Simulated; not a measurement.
## Anharmonic phonons and stability of Tl (Thallium, P6_3/mmc)

Aim: the vibrations and stability of Tl (Thallium) with thermal and zero-point motion included.

Main program and level: unnamed code; DFT PBEsol, scalar-relativistic, plane waves, PAW; PAW set soft_1.

## (1) Set-up

The structure is hexagonal, space group P6_3/mmc (No. 194). Conventional cell: a = 3.456 Å, b = 3.456 Å, c = 5.525 Å, α = 90.00°, β = 90.00°, γ = 120.00°. Nearest to Tl lie 12 Tl at 3.41 to 3.46 Å.

## (2) Probe on a coarse mesh

Before spending time, one coarse run tells the gap and the pressure of the starting cell.

File input.yaml:

```yaml
crystal:
  lattice:
    - [3.456, 0.0, 0.0]
    - [-1.728, 2.9929837955, 0.0]
    - [0.0, 0.0, 5.525]
  atoms:
    - { symbol: Tl, position: [0.3333333333, 0.6666666667, 0.25] }
    - { symbol: Tl, position: [0.6666666667, 0.3333333333, 0.75] }
kpoints:
  mp_grid: { grid: [6, 6, 4] }
hamiltonian:
  xc: pbesol
  pseudopotentials: { kind: paw, paw: { folder: soft_1 }, xc_functional: pbe }
scf:
  occupations: { method: gaussian, width: 0.1 }
  lower_state_search: "off"
output:
  forces: true
  stress: true
  eigenvalues: true
```

Command:

```
$ dft run input.yaml --threads 8 --pin off --max-ram 16384MiB --backend cpu --events-out ev --progress --plain --runs-dir out
```

Numbers of over 12 decimals in the logs are rounded to 6 here.

What it wrote:

```text
Engine: dft, aarch64-unknown-linux-gnu
Pseudopotentials: kind: paw
Pseudopotential: Tl, paw, valence charge 13, recommended cutoff 420 eV (normal), soft_1/Tl.paw
Functional definition: PBEsol
  exchange = pbesol_x
  correlation = pbesol_c
Crystal: 2 atoms, lattice volume = 57.149 Å³
Basis set: ecut = 420 eV, 1105 PW (Γ), exchange–correlation on 48×48×80 points (8 copies of the dense FFT grid, shifted against one another)
Bands: 17, of which v1, the nominal top of the filled ones, is band 13 counted from 1 (12 counted from 0)
Symmetry: 24 space group operations
Space group: P63/mmc (ITA 194), of the structure as read, at distance tolerance 3.9e-5 Å
k-points: 21 of 144
Non-local potential: Tl, projectors of the file, l = 0: 2, l = 1: 2, l = 2: 2, l = 3: 1
PAW form: soft (Blöchl's): semilocal exchange-correlation on the pseudo side does not see the compensation charge
PAW frozen core: Tl, regenerated for the run's functional, and the local potential with it (the file was generated under x = pbe(κ = 0.804, μ = 0.219515), c = pbe(β = 0.066725))
PAW one-centre angular grid: Tl, 590 points (default); XC on 64 Gauss nodes
Initial density: superposition of atomic densities (chi_scale 0.1, normalization cell)
Initial wavefunctions: pseudopotential atomic-orbital guess
Functional: x = pbesol(κ = 0.804, μ = 0.123457), c = pbesol(β = 0.046)
SCF iter   1: F=—  HF=-22595.394081 eV  |F-HF|=—  |Δ(HF+E_count)|=         —  Δρ=1.50e-2  dr2=1.91e-1  ethr=3.10e-3  ⟨swp⟩=5.7  Hψ=1713  notcnv=0
preconditioner: auto → Kerker (q_TF=auto, 2.393 Å⁻¹)  [metal: Δε(μ)=0.068 eV  Ē_g=13.396 eV  σ=0.100 eV  W_gap=0.33  n_scr=22 (ndim 8)  ℏωp=25.0 eV  f_vac=0.000  D(μ)=1.30/eV (n_scr^D=2)]
SCF iter   2: F=—  HF=-22595.332258 eV  |F-HF|=—  |Δ(HF+E_count)|=   6.18e-2  Δρ=7.96e-3  dr2=5.43e-2  ethr=7.33e-4  ⟨swp⟩=2.9  Hψ=747  notcnv=0  defer=3
SCF iter   3: F=—  HF=-22595.314660 eV  |F-HF|=—  |Δ(HF+E_count)|=   1.76e-2  Δρ=2.25e-3  dr2=2.85e-3  ethr=2.09e-4  ⟨swp⟩=2.6  Hψ=596  notcnv=0  defer=3
SCF iter   4: F=—  HF=-22595.314317 eV  |F-HF|=—  |Δ(HF+E_count)|=   3.43e-4  Δρ=3.01e-4  dr2=4.15e-5  ethr=1.10e-5  ⟨swp⟩=1.9  Hψ=604  notcnv=0  defer=3
SCF iter   5: F=—  HF=-22595.314352 eV  |F-HF|=—  |Δ(HF+E_count)|=   3.51e-5  Δρ=5.84e-5  dr2=1.58e-6  ethr=1.60e-7  ⟨swp⟩=2.3  Hψ=477  notcnv=0  defer=3
SCF iter   6: F=-22595.314353 eV  HF=-22595.314353 eV  |F-HF|=4.93e-8  |Δ(HF+E_count)|=   1.09e-6  Δρ=1.27e-5  dr2=9.55e-8  ethr=3.85e-10  ⟨swp⟩=5.8  Hψ=1704  notcnv=0
SCF 1 converged in 6 iterations: F = -22595.314353 eV  dr2 = 9.55e-8
  greatest PAW one-centre occupation: 0.962 electrons in one spin orbital (limit 2), on the Tl atom at site 1 (counted from 0), in its partial waves of l = 2
SCF converged after 6 iterations
Free energy (F): -22595.314353 eV
Harris-Foulkes:  -22595.314353 eV  (|F-HF|=4.93e-8)
Internal energy: -22595.307895 eV  (E = F + TS)
E sigma→0 (E₀):  -22595.311124 eV
Entropy (-TS):   -0.006458 eV (-3.229 meV/atom)
Fermi energy:    10.480961 eV
--- Per-component energies (eV) ---
  E_band       = 17.900631
  E_kinetic    = 533.402246
  E_local      = -1616.544739  (includes V_loc(G=0)·N_el)
  E_nonlocal   = 633.625349
  E_hartree    = 597.978162
  E_xc         = -369.324624
  E_vxc        = -247.461398  (∫ρ·V_xc dr)
  E_paw        = -20075.710707  (= ΣΔE_a)
  E_vpaw       = -481.081659  (= ΣTr[D̂ρ^β])
  E_aug_tail   = -0.000084  (compensation charges beyond the density's cutoff)
  E_ewald      = -2298.810164
  E_core_change = 0.076665  (= ΣΔE_core)
  E_smearing   = -0.006458  (= −TS)
  E_closure    = 0.000000  (closes the sum)
  Σ components = -22595.314353   (vs F -22595.314353, Δ=0.00e0)
--- Forces (eV/Å), atoms counted from 1 ---
  atom   1  Tl     0.00000000     0.00000000     0.00000000
  atom   2  Tl     0.00000000    -0.00000000     0.00000000
  max |Σ_I F_I| component: 1.39e-17 eV/Å
--- Stress (GPa, compression-positive) ---
       -0.923491       0.000000       0.000000
        0.000000      -0.923491       0.000000
        0.000000       0.000000       1.604379
  P = ⅓ Tr σ = -0.0809 GPa (-0.809 kbar)
--- Band table (eV; the first three rows and the last of 21) ---
  k-point 0: bands = [... 9 lower, -0.6038, 0.3611, 5.3188, 7.5631, 18.4071, 18.4071, 20.4863, 20.4863]
  k-point 1: bands = [... 9 lower, -0.6284, 0.7104, 3.6036, 9.9567, 18.0923, 18.6770, 18.6770, 20.1661]
  k-point 2: bands = [... 9 lower, -0.7145, 1.8026, 1.8026, 13.7736, 13.7736, 19.3876, 19.3876, 19.3876]
  k-point 20: bands = [... 9 lower, -0.5915, 6.3492, 6.3492, 9.5007, 9.5007, 10.6164, 10.6164, 18.0831]
```

Wall time 1.1 s (8 threads of Arm Neoverse N1, shared host); peak memory 0.32 GiB.

This step gave:

```yaml
pressure: -0.08087 GPa
volume_per_atom: 28.57 Å³/atom
gap_on_the_k_mesh: 0 eV
```

The start is under -0.081 GPa at this level and looks like a metal on this mesh.

## (3) Relaxation

Phonons are second derivatives about a minimum, so cell and atoms are relaxed first, inside the symmetry of the start.

input.yaml: that of step 2 with these lines changed.

```diff
@@ -9,3 +9,3 @@
 kpoints:
-  mp_grid: { grid: [6, 6, 4] }
+  mp_grid: { grid: [15, 15, 8] }
 hamiltonian:
@@ -20 +20,10 @@
   eigenvalues: true
+  write_density: true
+  write_potential: true
+  elf: true
+  volumetric_format: npy
+relax:
+  adjacent_minimum: "off"
+  f_tol: 0.005
+  max_steps: 80
+  cell: { stress_tol: 0.05 }
```

What it wrote:

```text
[...]
Crystal: 2 atoms, lattice volume = 57.149 Å³
Basis set: ecut = 420 eV, 1105 PW (Γ), exchange–correlation on 48×48×80 points (8 copies of the dense FFT grid, shifted against one another)
Bands: 17, of which v1, the nominal top of the filled ones, is band 13 counted from 1 (12 counted from 0)
Symmetry: 24 space group operations
[...]
k-points: 135 of 1800
[...]
SCF iter   1: F=—  HF=-22595.418364 eV  |F-HF|=—  |Δ(HF+E_count)|=         —  Δρ=1.49e-2  dr2=1.88e-1  ethr=3.10e-3  ⟨swp⟩=5.6  Hψ=10923  notcnv=0
[...]
SCF iter   7: F=-22595.339093 eV  HF=-22595.339093 eV  |F-HF|=6.18e-11  |Δ(HF+E_count)|=   5.31e-8  Δρ=3.05e-6  dr2=6.55e-9  ethr=3.85e-10  ⟨swp⟩=7.8  Hψ=12515  notcnv=0
the search or the solves at the SCF's close seem to have found levels that the self-consistency loop had missed (the run counts 1). By its estimate they hold under 1e-12 electrons; where the run keeps them, the occupations were computed again with them
SCF 1 converged in 7 iterations: F = -22595.339093 eV  dr2 = 6.55e-9
[...]
relax step   1: F+E_penalty+E_count = -22595.33909257 eV  Δ(F+E_penalty+E_count) = +0.000e0 eV  max|allowed force component| = 9.252e-18 eV/Å  Δτ_max = 0.0000 Å  P = +0.007 GPa  Ω = 57.149 Å³  (7 SCF iters, dr2 threshold 1.00e-7 eV, accepted)
Crystal: 2 atoms, lattice volume = 57.158 Å³
[...]
iter 1 solved again at ethr=1.23e-7 eV; its pass at ethr=3.10e-3 eV (dr2=3.20e-5 eV) is discarded
[...]
SCF iter   3: F=-22595.339544 eV  HF=-22595.339544 eV  |F-HF|=8.37e-11  |Δ(HF+E_count)|=   4.53e-7  Δρ=6.31e-6  dr2=1.75e-8  ethr=7.07e-10  ⟨swp⟩=6.4  Hψ=14214  notcnv=0
SCF 2 converged in 3 iterations: F = -22595.339544 eV  dr2 = 1.75e-8
relax step   2: F+E_penalty+E_count = -22595.33954442 eV  Δ(F+E_penalty+E_count) = -4.518e-4 eV  max|allowed force component| = 3.469e-17 eV/Å  Δτ_max = 0.0000 Å  P = +0.012 GPa  Ω = 57.158 Å³  energy of the carried Pulay correction = -3.869e-7 eV  (3 SCF iters, dr2 threshold 1.84e-7 eV, accepted)
Crystal: 2 atoms, lattice volume = 57.321 Å³
[...]
SCF iter   4: F=-22595.340758 eV  HF=-22595.340758 eV  |F-HF|=6.85e-9  |Δ(HF+E_count)|=   9.42e-8  Δρ=4.91e-6  dr2=8.17e-9  ethr=3.66e-10  ⟨swp⟩=5.7  Hψ=12791  notcnv=0
SCF 3 converged in 4 iterations: F = -22595.340758 eV  dr2 = 8.17e-9
relax step   3: F+E_penalty+E_count = -22595.34075755 eV  Δ(F+E_penalty+E_count) = -1.213e-3 eV  max|allowed force component| = 3.238e-17 eV/Å  Δτ_max = 0.0000 Å  P = -0.026 GPa  Ω = 57.321 Å³  energy of the carried Pulay correction = -1.153e-5 eV  (4 SCF iters, dr2 threshold 1.25e-7 eV, accepted)
[...]
relax step   4: F+E_penalty+E_count = -22595.34077214 eV  Δ(F+E_penalty+E_count) = -1.459e-5 eV  max|allowed force component| = 3.932e-17 eV/Å  Δτ_max = 0.0000 Å  P = +0.046 GPa  Ω = 57.238 Å³  energy of the carried Pulay correction = -4.341e-6 eV  (4 SCF iters, dr2 threshold 1.56e-8 eV, accepted)
[...]
relax step   5: F+E_penalty+E_count = -22595.34080668 eV  Δ(F+E_penalty+E_count) = -3.453e-5 eV  max|allowed force component| = 6.708e-17 eV/Å  Δτ_max = 0.0000 Å  P = -0.010 GPa  Ω = 57.311 Å³  energy of the carried Pulay correction = -1.044e-5 eV  (4 SCF iters, dr2 threshold 2.38e-8 eV, accepted)
[...]
SCF iter   5: F=-22595.340830 eV  HF=-22595.340830 eV  |F-HF|=3.64e-12  |Δ(HF+E_count)|=  3.64e-12  Δρ=2.51e-8  dr2=4.05e-13  ethr=1.00e-12  ⟨swp⟩=5.0  Hψ=8753  notcnv=0
SCF 6 converged in 5 iterations: F = -22595.340830 eV  dr2 = 4.05e-13
relax step   6: F+E_penalty+E_count = -22595.34082991 eV  Δ(F+E_penalty+E_count) = -2.323e-5 eV  max|allowed force component| = 7.170e-17 eV/Å  Δτ_max = 0.0000 Å  P = -0.010 GPa  Ω = 57.311 Å³  stress off target by 1.58e-2 GPa  SCF on the basis re-selected at this cell (its energy is not comparable with the rows above)  (5 SCF iters)
basis re-selected at this cell: Δ(F+E_penalty+E_count) = -2.323e-5 eV, ΔP = -0.000 GPa vs the last step (what re-selecting the basis moved, of the pressure what is left beyond the Pulay correction that the steps carried, after the strain that the cell walked since its last selection, with what the two solves' SCF thresholds leave and, on support functions, any second-order correction that the steps lacked; it is no m [...]
SCF converged after 5 iterations
Free energy (F): -22595.340830 eV
[...]
Internal energy: -22595.337828 eV  (E = F + TS)
E sigma→0 (E₀):  -22595.339329 eV
Entropy (-TS):   -0.003002 eV (-1.501 meV/atom)
Fermi energy:    10.388455 eV
[...]
--- Stress (GPa, compression-positive) ---
       -0.007148      -0.000000       0.000000
       -0.000000      -0.007148       0.000000
        0.000000       0.000000      -0.015810
  P = ⅓ Tr σ = -0.0100 GPa (-0.100 kbar)
--- Band table (eV; the first three rows and the last of 135) ---
  k-point 0: bands = [... 9 lower, -0.6360, 0.3386, 5.6450, 7.6663, 17.8989, 17.8989, 20.0773, 20.0773]
  k-point 1: bands = [... 9 lower, -0.6407, 0.4267, 4.8901, 8.5978, 17.9728, 17.9728, 19.9968, 19.9968]
  k-point 2: bands = [... 9 lower, -0.6577, 0.6996, 3.7476, 10.2692, 18.1887, 18.1887, 18.7772, 19.7571]
  k-point 134: bands = [... 9 lower, -0.6339, 6.2135, 6.2135, 9.3560, 9.3560, 10.5763, 10.5763, 18.4243]
--- Relaxed structure (5 steps of the walk, 5 accepted, 1 SCFs on fresh bases) ---
  F+E_penalty+E_count = -22595.34082991 eV   max|allowed force component| = 7.170e-17 eV/Å   (the final SCF, on the basis selected at the relaxed cell)
  cell:  # Å, volume = 57.3114 Å³
    - [3.502502, 0.0, 0.0]
    - [-1.751251, 3.033256, 0.0]
    - [0.0, 0.0, 5.394532]
  atoms:
    - { symbol: Tl, position: [0.333333, 0.666667, 0.250000] }
    - { symbol: Tl, position: [0.666667, 0.333333, 0.750000] }
```

Run time: 9.1 s. Hardware: 8 threads; peak memory 0.47 GiB.

Relaxation path:

| step | energy less that of the first step (eV) | largest force component (eV/Å) | pressure (GPa) | volume (Å³) |
| --- | --- | --- | --- | --- |
| 1 | 0.0000 | 0.0000 | 0.01 | 57.15 |
| 2 | -0.0005 | 0.0000 | 0.01 | 57.16 |
| 3 | -0.0017 | 0.0000 | -0.03 | 57.32 |
| 4 | -0.0017 | 0.0000 | 0.05 | 57.24 |
| 5 | -0.0017 | 0.0000 | -0.01 | 57.31 |
| 6* | -0.0017 | 0.0000 | -0.01 | 57.31 |

Relaxation steps marked * repeat the geometry before them on a plane-wave basis chosen anew for their cell, so energy and pressure can jump there.

The run keeps the 24 symmetry operations that it works with, so distortions that break them were not tested.

| conventional cell, symmetrised | before | after | change |
| --- | --- | --- | --- |
| a (Å) | 3.456 | 3.503 | +1.3 % |
| b (Å) | 3.456 | 3.503 | +1.3 % |
| c (Å) | 5.525 | 5.395 | -2.4 % |
| volume (Å³/atom) | 28.57 | 28.66 | +0.3 % |

Final coordinates:

```
Tl
1.0
     3.50250    0.00000    0.00000
    -1.75125    3.03326    0.00000
     0.00000    0.00000    5.39453
Tl
2
Direct
  0.33333 0.66667 0.25000
  0.66667 0.33333 0.75000
```

Numbers from this step:

```yaml
pressure: -0.01004 GPa
volume_per_atom: 28.66 Å³/atom
```

ELF in the ac plane at fractional y = 0.333, with atoms of Tl within 0.2 Å of it. It is the smooth field of the valence electrons, not physical close to the nuclei.

Ten even steps from '0' (0.04) to '9' (0.41), each cell a mean:
```
33223467888875
53234689999987
64335799655898
75346895100489
75347993010179
75346993000279
74336896201489
64235799867998
43234579999986
33333457788764
34443334555543
55665433333333
67776543322335
78988653322346
89998764322356
89999764322356
89998764322356
78887653322346
67776543333334
45554433444333
33333345566543
```
Columns run along a (3.5 Å), rows up along c (5.4 Å). Atoms in or near the plane, at fractional coordinates: Tl at (0.67, 0.75).

Valence density in the ac plane at fractional y = 0.333, with atoms of Tl within 0.2 Å of it. It is the smooth field of the valence electrons, not physical close to the nuclei.

Ten even steps from '0' (0.1 e/Å³) to '9' (6.5 e/Å³), each cell a mean:
```
00000000000000
00000000111100
00000002344210
00000014677421
00000025899631
00000025798631
00000013566420
00000001233210
00000000111000
00000000000000
00000000000000
00000000000000
00000000000000
00000000000000
00000000000000
00000000000000
00000000000000
00000000000000
00000000000000
00000000000000
00000000000000
```
Columns run along a (3.5 Å), rows up along c (5.4 Å). Atoms in or near the plane, at fractional coordinates: Tl at (0.67, 0.75).

Electrostatic potential energy in the ac plane at fractional y = 0.333, with atoms of Tl within 0.2 Å of it. With pseudopotentials it is smooth inside the atoms' cores, unlike the true potential.

Ten even steps from '_' (-33 eV) to '@' (13 eV), each cell a mean:
```
@@@@@@@@@@@@@@%%######%%%%@@
@@@@@@@@@@@@%%**==--==++##%%
@@@@@@@@@@%%**::..____::==##
%%@@@@@@@@##==__________::**
%%@@@@@@%%**::__________..++
%%@@@@@@%%##--__________..++
%%@@@@@@@@##==__________::**
@@@@@@@@@@%%##--......--++%%
@@@@@@@@@@@@%%##++++++**%%@@
@@@@@@@@@@@@@@%%%%%%%%%%@@@@
@@@@@@@@@@@@@@@@@@@@@@@@@@@@
@@@@@@@@@@@@@@@@@@@@@@@@@@@@
@@%%%%%%@@@@@@@@@@@@@@@@@@@@
%%%%##%%%%@@@@@@@@@@@@@@@@@@
%%##**####%%@@@@@@@@@@@@@@@@
%%##****##%%@@@@@@@@@@@@@@@@
%%######%%%%@@@@@@@@@@@@@@@@
%%%%%%%%%%@@@@@@@@@@@@@@@@@@
@@@@@@@@@@@@@@@@@@@@@@@@@@@@
@@@@@@@@@@@@@@@@@@@@@@@@@@@@
@@@@@@@@@@@@@@@@@@@@@@@@@@@@
```
Columns run along a (3.5 Å; values clipped at the 3rd and 97th percentile), rows up along c (5.4 Å). Atoms in or near the plane, at fractional coordinates: Tl at (0.67, 0.75).

The relaxation ends with a pressure of -0.01 GPa.

## (4) Relaxing to small residual forces and stress

The relaxation is repeated with tighter thresholds on force and stress, since phonons are sensitive to what is left; a change of mesh or smearing in the input moves the cell too.

File input.yaml:

```yaml
crystal:
  lattice:
    - [3.5025020479, 0.0, 0.0]
    - [-1.751251024, 3.0332557503, 0.0]
    - [0.0, 0.0, 5.3945317339]
  atoms:
    - { symbol: Tl, position: [0.3333333333, 0.6666666667, 0.25] }
    - { symbol: Tl, position: [0.6666666667, 0.3333333333, 0.75] }
kpoints:
  mp_grid: { grid: [16, 16, 8] }
hamiltonian:
  xc: pbesol
  pseudopotentials: { kind: paw, paw: { folder: soft_1 }, xc_functional: pbe }
scf:
  occupations: { method: methfessel_paxton, width: 0.2 }
  lower_state_search: "off"
output:
  forces: true
  stress: true
  eigenvalues: true
relax:
  adjacent_minimum: "off"
  f_tol: 0.001
  max_steps: 60
  cell: { stress_tol: 0.01 }
```

What it wrote:

```text
[...]
Crystal: 2 atoms, lattice volume = 57.311 Å³
Basis set: ecut = 420 eV, 1105 PW (Γ), exchange–correlation on 48×48×80 points (8 copies of the dense FFT grid, shifted against one another)
Bands: 17, of which v1, the nominal top of the filled ones, is band 13 counted from 1 (12 counted from 0)
Symmetry: 24 space group operations
[...]
k-points: 150 of 2048
[...]
k-point 149: bands = [... 9 lower, -0.5897, 6.2551, 6.2551, 9.4240, 9.4240, 10.8041, 10.8041, 18.1122]
--- Relaxed structure (7 steps of the walk, 5 accepted, 1 SCFs on fresh bases) ---
[...]
cell:  # Å, volume = 57.1514 Å³
    - [3.467028, 2.857509498205104e-11, 0]
    - [-1.733514, 3.002534, 0]
    - [0, 0, 5.490112]
  atoms:
    - { symbol: Tl, position: [0.333333, 0.666667, 0.25] }
    - { symbol: Tl, position: [0.666667, 0.333333, 0.75] }
[key lines of the parts left out:]
SCF converged after 5 iterations
Free energy (F): -22595.337303 eV
Fermi energy:    10.459298 eV
P = ⅓ Tr σ = -0.0004 GPa (-0.004 kbar)
```

It took 13 s on 8 threads; peak memory 0.48 GiB.

Step by step:

| step | energy less that of the first step (eV) | largest force component (eV/Å) | pressure (GPa) | volume (Å³) |
| --- | --- | --- | --- | --- |
| 1 | 0.0000 | 0.0000 | -0.04 | 57.31 |
| 2 | -0.0005 | 0.0000 | -0.02 | 57.26 |
| 3 | 0.0059 | 0.0000 | 0.10 | 56.99 |
| 4 | -0.0018 | 0.0000 | -0.06 | 57.25 |
| 5 | -0.0018 | 0.0000 | 0.10 | 56.99 |
| 6 | -0.0019 | 0.0000 | -0.01 | 57.17 |
| 7 | -0.0019 | 0.0000 | 0.00 | 57.15 |
| 8* | -0.0019 | 0.0000 | 0.00 | 57.15 |

Relaxation steps marked * repeat the geometry before them on a plane-wave basis chosen anew for their cell, so energy and pressure can jump there. Relaxation steps 3, 5 were tried and not accepted.

Forces are held to the 24 operations that the run works with; a distortion that breaks them can't arise in this run.

| conventional cell, symmetrised | before | after | change |
| --- | --- | --- | --- |
| a (Å) | 3.503 | 3.467 | -1.0 % |
| b (Å) | 3.503 | 3.467 | -1.0 % |
| c (Å) | 5.395 | 5.490 | +1.8 % |
| volume (Å³/atom) | 28.66 | 28.58 | -0.3 % |

Final coordinates:

```cif
data_structure
_symmetry_space_group_name_H-M 'P 1'
_symmetry_Int_Tables_number 1
_cell_length_a 3.4670
_cell_length_b 3.4670
_cell_length_c 5.4901
_cell_angle_alpha 90.000
_cell_angle_beta 90.000
_cell_angle_gamma 120.000
_cell_volume 57.15
loop_
_atom_site_label
_atom_site_type_symbol
_atom_site_fract_x
_atom_site_fract_y
_atom_site_fract_z
_atom_site_occupancy
Tl1 Tl 0.33333 0.66667 0.25000 1
Tl2 Tl 0.66667 0.33333 0.75000 1
```

This step gave:

```
pressure        : -4.22e-4 GPa
volume per atom : 28.58 Å³/atom
```

The residual pressure is -4.2e-4 GPa, small enough for phonons.

## (5) A faulty attempt

This input was changed on purpose, to see how the program answers.

File input.yaml:

```yaml
crystal:
  lattice:
    - [3.4670280861, 0.0, 0.0]
    - [-1.7335140431, 3.0025343982, 0.0]
    - [0.0, 0.0, 5.4901118924]
  atoms:
    - { symbol: Tl, position: [0.3333333333, 0.6666666667, 0.25] }
    - { symbol: Tl, position: [0.6666666667, 0.3333333333, 0.75] }
kpoints:
  mp_grid: { grid: [10, 10, 6] }
hamiltonian:
  xc: pbesol
  pseudopotentials: { kind: paw, paw: { folder: soft_1 }, xc_functional: pbe }
scf:
  occupations: { method: methfessel_paxton, width: 0.2 }
  lower_state_search: "off"
  max_iter: 100
output:
  eigenvalues: true
phonons:
  supercell: [2, 2, 2]
  dielectric: false
  self_consistent: { temperatures: [] }
```

What it wrote:

```text
Error: YAML parse error: error: line 23 column 36: phonons.self_consistent.temperatures: must list at least one temperature in K, e.g. [100, 200, 300]
  --> <input>:23:36
   |
21 |   supercell: [2, 2, 2]
22 |   dielectric: false
23 |   self_consistent: { temperatures: [] }
   |                                    ^ phonons.self_consistent.temperatures: must list at least one temperature in K, e.g. [100, 200, 300]
```

It took 0.03 s on 8 threads; peak memory 0.023 GiB.

The input was rejected at the start.

The program's message: “Error: YAML parse error: error: line 23 column 36: phonons.self_consistent.temperatures: must list at least one temperature in K, e.g. [100, 200, 300]
  --> <input>:23:36
   |
21 |   supercell: [2, 2, …”

The fault put into the input: no temperature.

[end of part 1 of 3]

[Logs are printed without paths, hosts, clocks, repeated set-up lines and the standing remarks that a program may print on its own settings, such as how far it seeks lower states.]

[Hosts, paths, dates, database ids (printed as entryN), source tags and the programs' standing remarks are cut or masked in the printed files.]

[A step with changed settings may run another functional than the one named; its input shows which.]
